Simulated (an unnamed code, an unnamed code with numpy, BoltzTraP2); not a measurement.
# La2AsN (invented, CuAu-ordered zincblende type): band edges, effective masses and transport, part 4 of 5

How do electrons and holes move in La2AsN (invented, CuAu-ordered zincblende type)? Find the band edges, their curvature and the transport coefficients against doping.

unnamed code; DFT PBE, scalar-relativistic, plane waves, PAW.

So far, gap on the ground-state mesh (eV): step 2 (a first look on a coarse mesh) 0.613; step 4 (relaxation) 0.352; step 5 (tight relaxation) 0.365; step 6 (bands over the whole zone) 0.365; step 9 (curvature at the band edges) 0.365.

## (10) Boltzmann transport at constant relaxation time

The bands are interpolated by star functions and summed on a fine mesh. With rigid bands and one relaxation time τ, the Seebeck coefficient is free of τ and the conductivities scale with it.

This step: DFT PBE, scalar-relativistic, plane waves, PAW (unnamed code with numpy post-processing).

Numbers from this step:

```
hole density-of-states mass at 300 K     : 1.33 m_e, all valleys
electron density-of-states mass at 300 K : 0.324 m_e, all valleys; rough where light
gap used                                 : 0.3646 eV
```

Rigid bands, constant relaxation time; rows that the mesh does not resolve are left out; y agrees with x. Transport, by row, the first 40 of 48 rows:

```
T (K)  doping (cm^-3, + holes)  mu - E_VBM (eV)  S x (uV/K)  S z (uV/K)  sigma/tau x (1/(Ω m s))  sigma/tau z (1/(Ω m s))  kappa_e/tau x (W/(m K s))  kappa_e/tau z (W/(m K s))  S² sigma/tau x (W/(m K² s))  S² sigma/tau z (W/(m K² s))  R_H, B along z (cm³/C)  Lorenz number (1e-8 V²/K²)  conductivity mass (m_e)  minority/majority carriers  mean S with tau ~ 1/DOS (uV/K)
  300                 -1.00e21           0.8298       -27.7       -31.7                  1.64e19                  4.86e19                    1.24e14                    3.52e14                      1.25e10                      4.88e10                -0.00751                        2.46                     1.04                    4.40e-16                               1
  300                 -3.00e20            0.653       -38.3       -55.9                  7.61e18                  1.76e19                    5.59e13                    1.27e14                      1.12e10                      5.49e10                 -0.0158                        2.43                    0.773                    1.40e-12                            -4.2
  300                 -1.00e20           0.5425       -51.2       -77.7                  4.01e18                  6.51e18                    2.78e13                    4.86e13                      1.05e10                      3.93e10                 -0.0582                        2.39                    0.582                    3.00e-10                            -4.2
  300                 -3.00e19           0.4543       -94.6      -116.9                  1.74e18                  2.15e18                    1.07e13                    1.52e13                      1.55e10                      2.94e10                  -0.212                        2.17                    0.451                     3.00e-8                           -44.2
  300                 -1.00e19           0.4005      -160.6      -179.3                  6.82e17                  7.60e17                    3.82e12                    5.01e12                      1.76e10                      2.45e10                  -0.641                        1.99                    0.398                     7.20e-7                          -106.8
  300                 -3.00e18           0.3585      -251.2        -268                  2.20e17                  2.35e17                    1.17e12                    1.49e12                      1.39e10                      1.69e10                   -2.14                        1.89                    0.376                     1.20e-5                          -194.8
  300                 -1.00e18           0.3267      -341.4      -357.6                  7.49e16                  7.91e16                    3.94e11                    4.96e11                       8.73e9                      1.01e10                   -6.42                        1.87                    0.369                     1.20e-4                          -284.2
  300                 -1.00e17           0.2659      -527.3      -544.6                  7.71e15                  8.10e15                    7.57e10                    8.21e10                       2.14e9                       2.40e9                   -62.5                        3.31                    0.364                       0.013                          -478.1
  300                  1.00e17           0.1535       677.3       671.9                  3.58e15                  3.15e15                    9.71e10                    1.02e11                       1.64e9                       1.42e9                      69                         9.6                    0.831                       0.013                           357.5
  300                  1.00e18           0.0941       525.3       529.3                  3.43e16                  3.00e16                    1.95e11                    1.93e11                       9.47e9                       8.42e9                    7.79                        1.97                    0.856                     1.30e-4                           465.9
  300                  3.00e18           0.0652       431.5       435.8                  1.03e17                  9.00e16                    5.65e11                    5.58e11                      1.91e10                      1.71e10                    2.59                         1.9                    0.858                     1.40e-5                           375.3
  300                  1.00e19           0.0325       329.3       334.2                  3.42e17                  2.98e17                    1.89e12                    1.86e12                      3.70e10                      3.33e10                   0.773                        1.91                    0.861                     1.20e-6                           273.7
  300                  3.00e19         -3.00e-4       238.9       245.4                  1.01e18                  8.84e17                    5.74e12                    5.67e12                      5.77e10                      5.32e10                   0.254                        1.97                    0.872                     1.10e-7                           184.1
  300                  1.00e20          -0.0456       149.9       160.4                  3.21e18                  2.84e18                    1.96e13                    1.96e13                      7.21e10                      7.32e10                  0.0732                        2.12                    0.913                     6.00e-9                            96.7
  300                  3.00e20          -0.1061        91.2       106.7                  8.41e18                  8.06e18                    5.84e13                    6.09e13                      7.00e10                      9.17e10                  0.0234                        2.38                     1.02                    1.90e-10                            37.8
  300                  1.00e21          -0.1977          68        81.8                  2.11e19                  2.44e19                    1.61e14                    1.87e14                      9.76e10                      1.63e11                 0.00667                        2.55                     1.27                    1.70e-12                           -12.8
  600                 -1.00e21            0.814       -68.1       -63.9                  1.65e19                  4.67e19                    2.84e14                    6.50e14                      7.65e10                      1.91e11                -0.00647                        2.55                     1.06                     2.00e-8                            -0.4
  600                 -3.00e20           0.6341         -78      -104.7                  7.30e18                  1.70e19                    1.08e14                    2.38e14                      4.44e10                      1.86e11                 -0.0188                         2.4                    0.804                     2.10e-6                           -11.2
  600                 -1.00e20           0.5151      -109.8      -149.8                  3.52e18                  6.24e18                    4.68e13                    9.18e13                      4.24e10                      1.40e11                 -0.0636                        2.33                    0.637                     6.40e-5                           -36.3
  600                 -3.00e19           0.4168      -174.5      -215.8                  1.38e18                  2.01e18                    1.69e13                    3.05e13                      4.19e10                      9.35e10                  -0.225                        2.25                    0.533                      0.0014                          -104.2
  600                 -1.00e19           0.3468      -245.4      -287.3                  5.22e17                  7.05e17                    8.68e12                    1.35e13                      3.14e10                      5.82e10                  -0.661                        2.94                    0.491                       0.016                          -183.6
  600                 -3.00e18           0.2869      -266.4      -320.2                  2.01e17                  2.60e17                    1.08e13                    1.34e13                      1.43e10                      2.67e10                   -1.61                        8.78                        -                        0.15                            -263
  600                 -1.00e18           0.2555      -182.8      -256.1                  1.32e17                  1.64e17                    1.50e13                    1.80e13                       4.40e9                      1.07e10                   -1.93                        18.7                        -                        0.49                          -295.8
  600                 -1.00e17           0.2388       -85.8      -170.1                  1.14e17                  1.36e17                    1.71e13                    2.09e13                       8.37e8                       3.95e9                   -1.64                        25.2                        -                        0.93                          -302.8
  600                  1.00e17            0.235         -59      -144.9                  1.11e17                  1.32e17                    1.75e13                    2.14e13                       3.86e8                       2.77e9                   -1.51                        26.5                        -                        0.93                          -302.6
  600                  1.00e18           0.2185        71.6       -14.3                  1.06e17                  1.21e17                    1.82e13                    2.32e13                       5.45e8                     24900000                  -0.751                        29.8                        -                         0.5                          -290.7
  600                  3.00e18           0.1882       290.5       238.6                  1.26e17                  1.32e17                    1.60e13                    2.16e13                      1.06e10                       7.53e9                   0.561                        23.3                        -                        0.15                          -199.4
  600                  1.00e19            0.133       406.9       416.1                  2.84e17                  2.82e17                    9.90e12                    1.34e13                      4.71e10                      4.88e10                   0.652                         6.5                     1.01                       0.019                           133.4
  600                  3.00e19            0.075       349.1       371.4                  8.04e17                  7.92e17                    1.23e13                    1.51e13                      9.79e10                      1.09e11                    0.25                        2.76                     1.06                      0.0021                           235.8
  600                  1.00e20            0.006       257.5       282.3                  2.57e18                  2.58e18                    3.38e13                    3.99e13                      1.70e11                      2.05e11                  0.0755                        2.32                      1.1                     1.60e-4                           169.4
  600                  3.00e20           -0.067       183.6       209.1                  7.02e18                  7.42e18                    9.45e13                    1.12e14                      2.37e11                      3.25e11                  0.0246                        2.34                     1.18                     1.30e-5                            92.5
  600                  1.00e21          -0.1656       126.7       148.7                  1.90e19                  2.26e19                    2.53e14                    3.14e14                      3.05e11                      5.00e11                 0.00705                        2.25                     1.39                     5.90e-7                            27.4
  900                 -1.00e21           0.7866      -107.7       -93.4                  1.66e19                  4.34e19                    4.25e14                    8.31e14                      1.93e11                      3.78e11                -0.00557                        2.44                      1.1                     1.30e-5                            -4.9
  900                 -3.00e20           0.6014      -125.3      -147.8                  6.83e18                  1.59e19                    1.68e14                    3.21e14                      1.07e11                      3.47e11                 -0.0207                        2.47                    0.859                     4.90e-4                           -29.8
  900                 -1.00e20           0.4713      -165.2      -206.3                  3.02e18                  5.85e18                    7.71e13                    1.38e14                      8.25e10                      2.49e11                 -0.0674                        2.73                    0.716                      0.0077                           -77.1
  900                 -3.00e19           0.3628      -194.6      -252.8                  1.23e18                  2.08e18                    6.61e13                    1.00e14                      4.66e10                      1.33e11                  -0.189                        5.67                        -                       0.095                            -148
  900                 -1.00e19           0.3035        -135        -217                  7.60e17                  1.19e18                    8.93e13                    1.30e14                      1.38e10                      5.59e10                  -0.253                        12.7                        -                         0.4                          -189.3
  900                 -3.00e18            0.278         -66        -160                  6.57e17                  9.79e17                    1.01e14                    1.49e14                       2.87e9                      2.51e10                  -0.224                          17                        -                        0.76                          -201.5
  900                 -1.00e18           0.2706       -40.4      -136.9                  6.38e17                  9.35e17                    1.04e14                    1.55e14                       1.04e9                      1.75e10                  -0.205                        18.3                        -                        0.91                            -204
  900                 -1.00e17           0.2673       -28.2      -125.6                  6.31e17                  9.18e17                    1.05e14                    1.57e14                       5.01e8                      1.45e10                  -0.195                        18.8                        -                        0.99                          -204.7
```

Mean of the diagonal. The Seebeck coefficient by p-type doping:

```
p-type doping (cm^-3)  300 K (μV/K)  600 K (μV/K)  900 K (μV/K)
               1.0e17           676         -87.6         -57.9
               1.0e18           527            43         -45.5
               3.0e18           433           273         -16.8
               1.0e19           331           410          86.7
               3.0e19           241           356           272
               1.0e20           153           266           323
               3.0e20          96.4           192           258
               1.0e21          72.6           134           180
```

The density of states has structure finer than the step of the table below, so its rows give means over 0.1 eV, whole bins alone (the curve runs from -1.5 to 1.86 eV). Peaks (eV: height): -1.42: 8.68, -1.18: 11.2, -0.58: 10.3, 1.14: 4.57, 1.46: 3.98.

Density of states against energy, zero at the valence-band maximum; means over each step:

energy (eV), density of states (states/eV/cell) and a bar:
```
     -1.4        6.5 #######################
     -1.3        5.7 ####################
     -1.2        8.5 ##############################
     -1.1        5.7 ####################
     -1.0        5.1 ##################
     -0.9        4.3 ###############
     -0.8        5.1 ##################
     -0.7        6.1 #####################
     -0.6        8.2 #############################
     -0.5        5.0 ##################
     -0.4        4.6 ################
     -0.3        3.3 ############
     -0.2        1.5 #####
     -0.1        0.5 ##
      0.0        0.1 
      0.1        0.0 
      0.2        0.0 
      0.3        0.0 
      0.4        0.0 
      0.5        0.1 
      0.6        0.2 #
      0.7        0.4 #
      0.8        0.6 ##
      0.9        0.9 ###
      1.0        1.5 #####
      1.1        2.8 ##########
      1.2        3.7 #############
      1.3        2.7 ##########
      1.4        2.9 ##########
      1.5        2.6 #########
      1.6        0.8 ###
      1.7        0.5 ##
      1.8        0.2 #
```

The hot, lightly doped rows show conduction by both carriers. Its onset is set by the gap, which a semilocal level does not get right.

Settings: bands on 14×14×10 points, 1385 star functions (5 a point), sums on 81×81×60; no shift of the gap.

The thermal density-of-states mass of electrons, 0.32 mₑ, differs from 0.28 mₑ from the curvature and the valley count: higher valleys or non-parabolic bands add states within kT.

Wall times in the study that this comes from, which may hold more runs than are used here (unnamed code, PBE, La2AsN, 4 atoms, cutoff 420 eV), all on 2 threads of AMD EPYC 7R43 (Zen 3), shared host:

| run | k-mesh | dense mesh | runs | wall time |
| --- | --- | --- | --- | --- |
| SCF | 4×4×4 | – | 1 | 4.5 s |
| cell relaxation | 4×4×4 | – | 1 | 28 s |
| cell relaxation | 8×8×6 | – | 2 | 64 to 78 s each |
| SCF, dense-mesh levels and bands, from a saved state | 8×8×6 | 14×14×10 | 1 | 43 s |
| SCF and states at listed k-points, from a saved state | 8×8×6 | – | 3 | 8.3 to 24 s each |

[end of part 4 of 5]

[Launcher and loader lines and one remark on files are left out of these logs.]

[Logs are printed without paths, hosts, clocks, repeated set-up lines and the standing remarks that a program may print on its own settings, such as how far it seeks lower states.]

[Hosts, paths, dates, database ids (printed as entryN), source tags and the programs' standing remarks are cut or masked in the printed files.]
